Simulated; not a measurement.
**Current across vacuum gaps: Al(110) / 3.5 Å vacuum / Al(110) and others**

The current across several gaps between the same faces, first Al(110) / 3.5 Å vacuum / Al(110).

Calculated with an electronic-structure code; plane-wave DFT, r2SCAN, PAW files; density and current solved under bias between two reservoirs (Landauer), atoms on ideal sites.

Most raw output is cut from this account.

### 1. Set-up

The cell holds 34 atoms: 34 Al. Cell: a = 2.862 Å, b = 4.048 Å, c = 63.298 Å, α = 90.0°, β = 90.0°, γ = 90.0°. It derives from Al. Regions: left lead, 17 atoms (17 Al); right lead, 17 atoms (17 Al). Vacuum lies along c.

### 2. The sweep at 3.5 Å

The density is solved on a 7×5 mesh with one point along the slab's normal, since vacuum closes the cell; the transmission takes a finer 14×10 mesh, because tunnelling weighs small parts of the zone. The current is taken at 300 K, and the energy step of 0.036 eV resolves that Fermi function; the density is filled with the wider smearing of 0.1 eV, which the coarser mesh needs. The outer part of each lead acts as a reservoir.

File input.yaml:

```yaml
crystal:
  lattice:
    - [2.862347037, 0.0, 0.0]
    - [0.0, 4.04797, 0.0]
    - [0.0, 0.0, 63.2975525926]
  atoms:
    - { symbol: Al, position: [0.0, 0.0, 0.1105887939] }
    - { symbol: Al, position: [0.5, 0.5, 0.1331990444] }
    - { symbol: Al, position: [0.0, 0.0, 0.1558092949] }
    - { symbol: Al, position: [0.5, 0.5, 0.1784195454] }
    - { symbol: Al, position: [0.0, 0.0, 0.2010297958] }
    - { symbol: Al, position: [0.5, 0.5, 0.2236400463] }
    - { symbol: Al, position: [0.0, 0.0, 0.2462502968] }
    - { symbol: Al, position: [0.5, 0.5, 0.2688605472] }
[... 22 atom lines left out ...]
    - { symbol: Al, position: [0.5, 0.5, 0.8215804546] }
    - { symbol: Al, position: [0.0, 0.0, 0.8441907051] }
    - { symbol: Al, position: [0.5, 0.5, 0.8668009556] }
    - { symbol: Al, position: [0.0, 0.0, 0.8894112061] }
kpoints:
  mp_grid: { grid: [7, 5, 1] }
hamiltonian:
  xc: r2scan
scf:
  occupations: { method: fermi_dirac, width: 0.1 }
  max_iter: 80
output:
  current_voltage:
    leads: [[7, 9], [24, 26]]
    bias: [0.25, 0.5, 1.0]
    kmesh: [14, 10]
    de: 0.036
    electrode_ends: [16, 17]
  write_potential: true
  write_density: true
  volumetric_format: npy
  elf: true
```

Launch:

```console
$ dft run input.yaml --threads 8 --pin off --max-ram 14336MiB --backend cpu --events-out ev --progress --plain --runs-dir out
```

The job ended after 5.8 min (8 threads of Intel Xeon 6975P-C (Granite Rapids), shared host; peak memory 8.9 GiB; 38 min of CPU time).

Numbers from this step:

```
free energy                               : -18371.3686 eV
energy at zero smearing                   : -18371.1741 eV
Fermi energy                              : 5.179 eV
conductance at 0 V                        : 4.81e14 S/m²
conductance at 0 V per cell               : 0.7197 G₀
current at 0.25 V                         : 1.31e-5 A
voltage drop at 0.25 V                    : 0.1653 V
current at 0.5 V                          : 2.43e-5 A
voltage drop at 0.5 V                     : 0.3447 V
current at 1 V                            : 4.50e-5 A
voltage drop at 1 V                       : 0.7256 V
cell area                                 : 11.59 Å²
I/V at the lowest positive bias, per cell : 0.6769 G₀
```

Cell area 11.587 Å². The current through one cell, I by bias:

| bias (V) | current through one cell, I (μA) |
| --- | --- |
| 0.000 | 0 |
| 0.250 | 13.1 |
| 0.500 | 24.3 |
| 1.000 | 45.0 |

Curves for up to five of the biases; the window between the two Fermi levels is ±V/2. Transmission per spin, zone mean against energy, zero at the mean Fermi level; read off at these points:

| energy (eV) | 0 V | 0.25 V | 0.5 V | 1 V |
| --- | --- | --- | --- | --- |
| -0.792 | - | - | - | 0.561 |
| -0.720 | - | - | - | 0.561 |
| -0.648 | - | - | - | 0.553 |
| -0.540 | - | - | 0.602 | 0.586 |
| -0.468 | - | - | 0.604 | 0.631 |
| -0.396 | - | 0.613 | 0.618 | 0.630 |
| -0.324 | - | 0.613 | 0.620 | 0.629 |
| -0.252 | 0.687 | 0.621 | 0.620 | 0.567 |
| -0.144 | 0.708 | 0.656 | 0.597 | 0.540 |
| -0.072 | 0.732 | 0.703 | 0.607 | 0.538 |
| 0.000 | 0.732 | 0.680 | 0.652 | 0.525 |
| 0.072 | 0.705 | 0.666 | 0.620 | 0.555 |
| 0.144 | 0.752 | 0.677 | 0.627 | 0.552 |
| 0.180 | 0.752 | 0.676 | 0.633 | 0.554 |
| 0.252 | 0.731 | 0.735 | 0.676 | 0.564 |
| 0.324 | - | 0.745 | 0.673 | 0.613 |
| 0.396 | - | 0.739 | 0.671 | 0.621 |
| 0.468 | - | - | 0.675 | 0.617 |
| 0.540 | - | - | 0.687 | 0.676 |
| 0.648 | - | - | - | 0.680 |
| 0.720 | - | - | - | 0.715 |
| 0.792 | - | - | - | 0.725 |

Open channels of the leads at 0 V, zone mean against energy, zero at the Fermi level:

| energy (eV) | channels left | channels right |
| --- | --- | --- |
| -0.288 | 1.96 | 1.96 |
| -0.252 | 1.96 | 1.96 |
| -0.216 | 1.99 | 1.99 |
| -0.180 | 2.02 | 2.02 |
| -0.144 | 2.05 | 2.05 |
| -0.108 | 2.04 | 2.04 |
| -0.072 | 2.06 | 2.06 |
| -0.036 | 2.09 | 2.09 |
| 0.000 | 2.08 | 2.08 |
| 0.036 | 2.16 | 2.16 |
| 0.072 | 2.09 | 2.09 |
| 0.108 | 2.08 | 2.08 |
| 0.144 | 2.25 | 2.25 |
| 0.180 | 2.28 | 2.28 |
| 0.216 | 2.22 | 2.22 |
| 0.252 | 2.14 | 2.14 |
| 0.288 | 2.19 | 2.19 |

Hartree potential energy less that at 0 V, planar mean against z:

| z (Å) | 0.25 V (eV) | 0.5 V (eV) | 1 V (eV) |
| --- | --- | --- | --- |
| 0.0 | -0.00363 | -0.0105 | -0.0173 |
| 2.5 | 0.0520 | 0.103 | 0.212 |
| 5.0 | 0.106 | 0.213 | 0.432 |
| 7.5 | 0.119 | 0.241 | 0.486 |
| 10.0 | 0.116 | 0.235 | 0.478 |
| 12.5 | 0.109 | 0.222 | 0.453 |
| 15.0 | 0.103 | 0.211 | 0.433 |
| 17.5 | 0.0954 | 0.197 | 0.405 |
| 20.0 | 0.0876 | 0.180 | 0.372 |
| 22.5 | 0.0807 | 0.174 | 0.370 |
| 25.0 | 0.0795 | 0.167 | 0.358 |
| 27.5 | 0.0646 | 0.139 | 0.294 |
| 30.0 | 0.0588 | 0.124 | 0.260 |
| 32.5 | -0.0405 | -0.0976 | -0.243 |
| 35.0 | -0.0547 | -0.121 | -0.285 |
| 37.5 | -0.0683 | -0.141 | -0.307 |
| 40.0 | -0.0723 | -0.151 | -0.330 |
| 42.5 | -0.0858 | -0.176 | -0.364 |
| 45.0 | -0.0908 | -0.182 | -0.370 |
| 47.5 | -0.0991 | -0.201 | -0.405 |
| 50.0 | -0.110 | -0.222 | -0.443 |
| 52.5 | -0.115 | -0.230 | -0.457 |
| 55.0 | -0.120 | -0.240 | -0.478 |
| 57.5 | -0.119 | -0.242 | -0.483 |
| 60.0 | -0.0761 | -0.159 | -0.317 |
| 62.5 | -0.0213 | -0.0467 | -0.0902 |

ELF in the ca plane at fractional y = 0.000, with atoms of Al within 0.2 Å of it. It is the smooth field of the valence electrons, not physical close to the nuclei.

Ten even steps from '0' (0.00) to '9' (0.86), each cell a mean:
```
04666300046662000566620015765111399864100000
35555532355554223555552235555434899853100000
65434566654345666533466655334579998642000000
64323567643235676432457654323579998531000000
65333567653335676433467654323589998631000000
55545554554455545544555455444557999752100000
14666410156663101566630025665211599863100000
03777301047762010477611115765123299974100000
```
Columns run along c (16.0 Å, from fractional 0.72 to 0.97 of the cell), rows up along a (2.9 Å). Atoms in or near the plane, at fractional coordinates: Al at (0.75, 0.00), Al at (0.80, 0.00), Al at (0.84, 0.00), Al at (0.89, 0.00).

Valence density in the ca plane at fractional y = 0.000, with atoms of Al within 0.2 Å of it. It is the smooth field of the valence electrons, not physical close to the nuclei.

Values in e/Å³, 5 rows by 16 columns, each cell a mean:
```
0.16 0.19 0.11 0.17 0.19 0.10 0.18 0.18 0.10 0.19 0.17 0.11 0.10 0.01 0.00 0.00
0.18 0.15 0.20 0.17 0.16 0.20 0.16 0.17 0.20 0.15 0.17 0.21 0.08 0.01 0.00 0.00
0.16 0.13 0.20 0.16 0.14 0.20 0.14 0.15 0.20 0.14 0.15 0.20 0.08 0.01 0.00 0.00
0.18 0.17 0.18 0.18 0.17 0.18 0.17 0.18 0.18 0.17 0.17 0.19 0.09 0.01 0.00 0.00
0.15 0.20 0.08 0.17 0.19 0.08 0.18 0.18 0.08 0.20 0.16 0.09 0.10 0.01 0.00 0.00
```
Columns run along c (16.0 Å, from fractional 0.72 to 0.97 of the cell), rows up along a (2.9 Å). Atoms in or near the plane, at fractional coordinates: Al at (0.75, 0.00), Al at (0.80, 0.00), Al at (0.84, 0.00), Al at (0.89, 0.00).

Electrostatic potential energy in the ca plane at fractional y = 0.000, with atoms of Al within 0.2 Å of it. With pseudopotentials it is smooth inside the atoms' cores, unlike the true potential.

Values in units of 1e0 eV, 5 rows by 16 columns, each cell a mean:
```
-7.1  0.7 -8.8 -5.5 -1.5 -8.6 -3.5 -3.8 -8.6 -1.0 -5.8 -8.9  1.8  8.8  9.2  9.3
 1.2  5.6 -3.6  2.6  4.8 -4.1  3.9  3.8 -4.0  5.1  2.4 -3.2  6.4  9.0  9.3  9.3
 5.3  7.0  3.6  5.9  6.7  3.5  6.4  6.3  3.4  6.8  5.8  4.0  7.7  9.1  9.3  9.3
-2.6  4.2 -8.6 -0.5  2.9 -9.2  1.4  1.2 -9.1  3.2 -0.8 -8.3  5.1  8.9  9.3  9.3
-7.1 -0.6 -5.7 -6.2 -2.9 -4.9 -4.7 -4.9 -4.9 -2.3 -6.4 -6.0  0.6  8.7  9.2  9.3
```
Columns run along c (16.0 Å, from fractional 0.72 to 0.97 of the cell; values clipped at the 3rd and 97th percentile), rows up along a (2.9 Å). Atoms in or near the plane, at fractional coordinates: Al at (0.75, 0.00), Al at (0.80, 0.00), Al at (0.84, 0.00), Al at (0.89, 0.00).

I/V at 0.25 V is 0.6769 G0 per cell.

By hand: at 1 V the transmission averages 0.580 per spin between −V/2 and V/2, so I ≈ G0 T V = 7.748×10⁻⁵ S × 0.580 × 1 V = 4.5e-5 A, against 4.5e-5 A from the program's sum.

### 3. The sweep at 4.5 Å, gap 4.5 A, plane to plane

The gap changes to 4.5 Å.

The cell differs from the one that the last finished run ended in (c 63.298 → 64.298 Å).

File input.yaml:

```yaml
crystal:
  lattice:
    - [2.862347037, 0.0, 0.0]
    - [0.0, 4.04797, 0.0]
    - [0.0, 0.0, 64.2975525926]
  atoms:
    - { symbol: Al, position: [0.0, 0.0, 0.1088688405] }
    - { symbol: Al, position: [0.5, 0.5, 0.1311274408] }
    - { symbol: Al, position: [0.0, 0.0, 0.153386041] }
    - { symbol: Al, position: [0.5, 0.5, 0.1756446412] }
    - { symbol: Al, position: [0.0, 0.0, 0.1979032414] }
    - { symbol: Al, position: [0.5, 0.5, 0.2201618417] }
    - { symbol: Al, position: [0.0, 0.0, 0.2424204419] }
    - { symbol: Al, position: [0.5, 0.5, 0.2646790421] }
[... 22 atom lines left out ...]
    - { symbol: Al, position: [0.5, 0.5, 0.8243553588] }
    - { symbol: Al, position: [0.0, 0.0, 0.846613959] }
    - { symbol: Al, position: [0.5, 0.5, 0.8688725592] }
    - { symbol: Al, position: [0.0, 0.0, 0.8911311595] }
kpoints:
  mp_grid: { grid: [7, 5, 1] }
hamiltonian:
  xc: r2scan
scf:
  occupations: { method: fermi_dirac, width: 0.1 }
  max_iter: 80
output:
  current_voltage:
    leads: [[7, 9], [24, 26]]
    bias: [0.25, 0.5, 1.0]
    kmesh: [14, 10]
    de: 0.036
    electrode_ends: [16, 17]
  write_potential: true
  write_density: true
  volumetric_format: npy
```

It took 5.2 min on 8 threads; peak memory 8.8 GiB.

Numbers from this step:

- free energy: -18371.0450 eV
- energy at zero smearing: -18370.8514 eV
- Fermi energy: 5.054 eV
- conductance at 0 V: 1.82e14 S/m²
- conductance at 0 V per cell: 0.2715 G₀
- current at 0.25 V: 4.50e-6 A
- voltage drop at 0.25 V: 0.2169 V
- current at 0.5 V: 7.72e-6 A
- voltage drop at 0.5 V: 0.4483 V
- current at 1 V: 1.41e-5 A
- voltage drop at 1 V: 0.9206 V
- I/V at the lowest positive bias, per cell: 0.2324 G₀

Cell area 11.587 Å². Table of current through one cell, I by bias:

| bias (V) | current through one cell, I (μA) |
| --- | --- |
| 0.000 | 0 |
| 0.250 | 4.50 |
| 0.500 | 7.72 |
| 1.000 | 14.1 |

I/V at 0.25 V is 0.2324 G0 per cell, against 0.6769 at 3.5 Å.

### 4. The sweep at 5.5 Å, gap 5.5 A, plane to plane

The gap changes to 5.5 Å.

The cell differs from the one that the last finished run ended in (c 64.298 → 65.298 Å).

File input.yaml:

```yaml
crystal:
  lattice:
    - [2.862347037, 0.0, 0.0]
    - [0.0, 4.04797, 0.0]
    - [0.0, 0.0, 65.2975525926]
  atoms:
    - { symbol: Al, position: [0.0, 0.0, 0.1072015676] }
    - { symbol: Al, position: [0.5, 0.5, 0.1291192883] }
    - { symbol: Al, position: [0.0, 0.0, 0.151037009] }
    - { symbol: Al, position: [0.5, 0.5, 0.1729547297] }
    - { symbol: Al, position: [0.0, 0.0, 0.1948724503] }
    - { symbol: Al, position: [0.5, 0.5, 0.216790171] }
    - { symbol: Al, position: [0.0, 0.0, 0.2387078917] }
    - { symbol: Al, position: [0.5, 0.5, 0.2606256124] }
[... 22 atom lines left out ...]
    - { symbol: Al, position: [0.5, 0.5, 0.8270452703] }
    - { symbol: Al, position: [0.0, 0.0, 0.848962991] }
    - { symbol: Al, position: [0.5, 0.5, 0.8708807117] }
    - { symbol: Al, position: [0.0, 0.0, 0.8927984324] }
kpoints:
  mp_grid: { grid: [7, 5, 1] }
hamiltonian:
  xc: r2scan
scf:
  occupations: { method: fermi_dirac, width: 0.1 }
  max_iter: 80
output:
  current_voltage:
    leads: [[7, 9], [24, 26]]
    bias: [0.25, 0.5, 1.0]
    kmesh: [14, 10]
    de: 0.036
    electrode_ends: [16, 17]
  write_potential: true
  write_density: true
  volumetric_format: npy
```

The job ended after 5.5 min (8 threads; peak memory 8.8 GiB).

This step gave:

```yaml
free_energy: -18370.9688 eV
energy_at_zero_smearing: -18370.7762 eV
fermi_energy: 4.921 eV
conductance_at_0_v: 4.79e13 S/m²
conductance_at_0_v_per_cell: 0.07168 G₀
current_at_0p25_v: 8.24e-7 A
voltage_drop_at_0p25_v: 0.2422 V
current_at_0p5_v: 1.40e-6 A
voltage_drop_at_0p5_v: 0.4880 V
current_at_1_v: 2.77e-6 A
voltage_drop_at_1_v: 0.9819 V
i_v_at_the_lowest_positive_bias_per_cell: 0.04256 G₀
```

Cell area 11.587 Å². Table of current through one cell, I by bias:

| bias (V) | current through one cell, I (μA) |
| --- | --- |
| 0.000 | 0 |
| 0.250 | 0.824 |
| 0.500 | 1.40 |
| 1.000 | 2.77 |

I/V at 0.25 V is 0.04256 G0 per cell, against 0.2324 at 4.5 Å. The conductance at 0 V is 1.7 times that: the 0 V transmission averaged over ±0.125 eV is 0.063; the step from there to 0.043 is the change of the transmission under bias.

### 5. The sweep at 6.5 Å, gap 6.5 A, plane to plane

The gap changes to 6.5 Å.

The cell differs from the one that the last finished run ended in (c 65.298 → 66.298 Å).

File input.yaml:

```yaml
crystal:
  lattice:
    - [2.862347037, 0.0, 0.0]
    - [0.0, 4.04797, 0.0]
    - [0.0, 0.0, 66.2975525926]
  atoms:
    - { symbol: Al, position: [0.0, 0.0, 0.1055845914] }
    - { symbol: Al, position: [0.5, 0.5, 0.1271717158] }
    - { symbol: Al, position: [0.0, 0.0, 0.1487588403] }
    - { symbol: Al, position: [0.5, 0.5, 0.1703459647] }
    - { symbol: Al, position: [0.0, 0.0, 0.1919330892] }
    - { symbol: Al, position: [0.5, 0.5, 0.2135202136] }
    - { symbol: Al, position: [0.0, 0.0, 0.2351073381] }
    - { symbol: Al, position: [0.5, 0.5, 0.2566944625] }
[... 22 atom lines left out ...]
    - { symbol: Al, position: [0.5, 0.5, 0.8296540353] }
    - { symbol: Al, position: [0.0, 0.0, 0.8512411597] }
    - { symbol: Al, position: [0.5, 0.5, 0.8728282842] }
    - { symbol: Al, position: [0.0, 0.0, 0.8944154086] }
kpoints:
  mp_grid: { grid: [7, 5, 1] }
hamiltonian:
  xc: r2scan
scf:
  occupations: { method: fermi_dirac, width: 0.1 }
  max_iter: 80
output:
  current_voltage:
    leads: [[7, 9], [24, 26]]
    bias: [0.25, 0.5, 1.0]
    kmesh: [14, 10]
    de: 0.036
    electrode_ends: [16, 17]
  write_potential: true
  write_density: true
  volumetric_format: npy
```

It took 6 min on 8 threads; peak memory 8.9 GiB; 39 min of CPU time.

This step gave:

```yaml
free_energy: -18370.9501 eV
energy_at_zero_smearing: -18370.7577 eV
fermi_energy: 4.787 eV
conductance_at_0_v: 1.16e13 S/m²
conductance_at_0_v_per_cell: 0.01733 G₀
current_at_0p25_v: 1.15e-7 A
voltage_drop_at_0p25_v: 0.2476 V
current_at_0p5_v: 1.99e-7 A
voltage_drop_at_0p5_v: 0.4957 V
current_at_1_v: 4.29e-7 A
voltage_drop_at_1_v: 0.9927 V
i_v_at_the_lowest_positive_bias_per_cell: 0.005915 G₀
```

Cell area 11.587 Å². Current through one cell, I against bias:

| bias (V) | current through one cell, I (nA) |
| --- | --- |
| 0.000 | 0 |
| 0.250 | 115 |
| 0.500 | 199 |
| 1.000 | 429 |

I/V at 0.25 V is 0.005915 G0 per cell, against 0.04256 at 5.5 Å. The conductance at 0 V is 2.9 times that: the 0 V transmission averaged over ±0.125 eV is 0.016; the step from there to 0.0059 is the change of the transmission under bias.

By hand for the two widest gaps: β = ln(0.0426/0.00592) / (6.5 − 5.5) Å = 1.97 Å⁻¹, and ħ²β²/8m = 0.9525 eV Å² × β² = 3.71 eV.

### 6. All levels side by side

Times are for 8 threads of Intel Xeon 6975P-C (Granite Rapids), shared host. The runs compared:

| no. | gap (A, plane to plane) | I/V at the lowest positive bias, per cell (G₀) | current at 0.25 V (A) | current at 0.5 V (A) | time | memory (GiB) |
| --- | --- | --- | --- | --- | --- | --- |
| 1 | 3.5 | 0.6769 | 1.31e-5 | 2.43e-5 | 5.8 min | 8.9 |
| 2 | 4.5 | 0.2324 | 4.50e-6 | 7.72e-6 | 5.2 min | 8.8 |
| 3 | 5.5 | 0.04256 | 8.24e-7 | 1.40e-6 | 5.5 min | 8.8 |
| 4 | 6.5 | 0.005915 | 1.15e-7 | 1.99e-7 | 6 min | 8.9 |

The runs together. Transmission per spin at 0 V, zone mean against energy, zero at the Fermi level:

| energy (eV) | 3.5 | 4.5 | 5.5 | 6.5 |
| --- | --- | --- | --- | --- |
| -0.288 | 0.625 | 0.192 | 0.0361 | 0.00434 |
| -0.252 | 0.687 | 0.199 | 0.0600 | 0.00843 |
| -0.216 | 0.657 | 0.227 | 0.0338 | 0.00446 |
| -0.180 | 0.677 | 0.221 | 0.0389 | 0.00524 |
| -0.144 | 0.708 | 0.247 | 0.0426 | 0.00583 |
| -0.108 | 0.717 | 0.269 | 0.0454 | 0.00619 |
| -0.072 | 0.732 | 0.262 | 0.0551 | 0.00719 |
| -0.036 | 0.726 | 0.248 | 0.0713 | 0.0102 |
| 0.000 | 0.732 | 0.268 | 0.0774 | 0.0104 |
| 0.036 | 0.712 | 0.278 | 0.0595 | 0.0320 |
| 0.072 | 0.705 | 0.274 | 0.0839 | 0.0379 |
| 0.108 | 0.693 | 0.270 | 0.0509 | 0.00705 |
| 0.144 | 0.752 | 0.298 | 0.0516 | 0.00781 |
| 0.180 | 0.752 | 0.300 | 0.0507 | 0.00656 |
| 0.216 | 0.747 | 0.271 | 0.0775 | 0.00808 |
| 0.252 | 0.731 | 0.255 | 0.0634 | 0.00803 |
| 0.288 | 0.772 | 0.246 | 0.0701 | 0.0171 |

### 7. What came out

```yaml
i_v_at_0p25_v_gap_3p5_a: 0.6769 G0 per cell
i_v_at_0p25_v_gap_4p5_a: 0.2324 G0 per cell
i_v_at_0p25_v_gap_5p5_a: 0.04256 G0 per cell
i_v_at_0p25_v_gap_6p5_a: 0.005915 G0 per cell
decay_constant_beta_over_all_gaps: 1.59 Å⁻¹
decay_constant_beta_between_the_two_widest_gaps: 1.97 Å⁻¹
apparent_barrier_2beta_2_8m_from_the_widest_gaps: 3.71 eV
```

In words: Between the two widest gaps the current (at 0.25 V) falls by a factor of 7.2 per ångström (β = 2.0 Å⁻¹), an apparent barrier of 3.7 eV. The gaps are counted from plane to plane of nuclei. Over all gaps β is 1.6 Å⁻¹, lower, since the current saturates towards contact (0.68 G0 per cell at 3.5 Å). An apparent barrier under the work function is expected while the two surface potentials overlap. The conductance at 0 V is 1.7 times I/V at 5.5 Å and 2.9 times I/V at 6.5 Å. At 6.5 Å the 0 V transmission averaged over ±0.125 eV is 0.016; the step from there to 0.0059 is the change of the transmission under bias. The decay is taken from the current. At 1 V the share of the bias that falls between the cuts in the two leads rises from 73 % at 3.5 Å to 99.3 % at 6.5 Å. On every other k-point the current at 6.5 Å differs by up to 22 % (at 1 V), so the mesh isn't converged.

[Logs are printed without paths, hosts, clocks, repeated set-up lines and the standing remarks that a program may print on its own settings, such as how far it seeks lower states.]

[Hosts, paths, dates, database ids (printed as entryN), source tags and the programs' standing remarks are cut or masked in the printed files.]
